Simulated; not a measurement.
WSSe/WSSe (bilayer of trigonal-prismatic sheets), computed twice by G0W0.

The cell holds 6 atoms: 2 W, 2 S and 2 Se. Its edges and angles: a = 3.219 Å, b = 3.219 Å, c = 43.400 Å, α = 90.0°, β = 90.0°, γ = 120.0°. Regions: layer 1 (WSSe), 3 atoms (1 W, 1 S and 1 Se); layer 2 (WSSe), 3 atoms (1 W, 1 S and 1 Se). Vacuum lies along c.

```xyz
6
Lattice="3.2187 0.0000 0.0000 -1.6094 2.7875 0.0000 0.0000 0.0000 43.4000" Properties=species:S:1:pos:R:3
W     0.0000    1.8583   18.3706
S     1.6094    0.9292   19.9117
Se    1.6094    0.9292   16.6515
W     0.0000    1.8583   25.2051
S     1.6094    0.9292   26.7485
Se    1.6094    0.9292   23.4868
```

The structure was relaxed with PBE-D3(BJ). The runs that relaxed it are not among those shown. Spin-orbit coupling is left out unless a run names it.

The first (start PBE, 6×6×1 mesh, 574 empty bands, screening to 75 eV, PAW set soft_1 files; 4 threads of Arm Neoverse V1, shared host) gave, on its mesh: starting gap 1.10 eV, G0W0 gap 1.65 eV, mean of 1 + 4πα/V (set by the cell height) 3.77, 13 min.

The second gave: starting gap 1.10 eV, G0W0 gap 1.62 eV, mean of 1 + 4πα/V (set by the cell height) 3.80, 2.1 min.

**Question.** What was changed in the input? Choose among start, files, mesh, bands and cutoff, frequency model or another key.

Changed: empty bands from 574 to 232 and screening cutoff (eV) from 75.0 to 41. The starting gap stayed, which rules out the functional and points to the GW step. Other changes could give like numbers; this is the one that was made.

Limits: not at the basis limit; coarse mesh for a sheet; no spin-orbit coupling.

[Paths, hosts, dates, memory and timing lines, banners, echoed tables and standing remarks are left out of the program output.]

[Logs are printed without paths, hosts, clocks, repeated set-up lines and the standing remarks that a program may print on its own settings, such as how far it seeks lower states.]

[Runs of the session that timed out or met a known fault of the program may be left out.]

[Cells called generated may have been cut or substituted from an entry of the Crystallography Open Database or the Materials Project.]

[Hosts, paths, dates, database ids (printed as entryN), source tags and the programs' standing remarks are cut or masked in the printed files.]
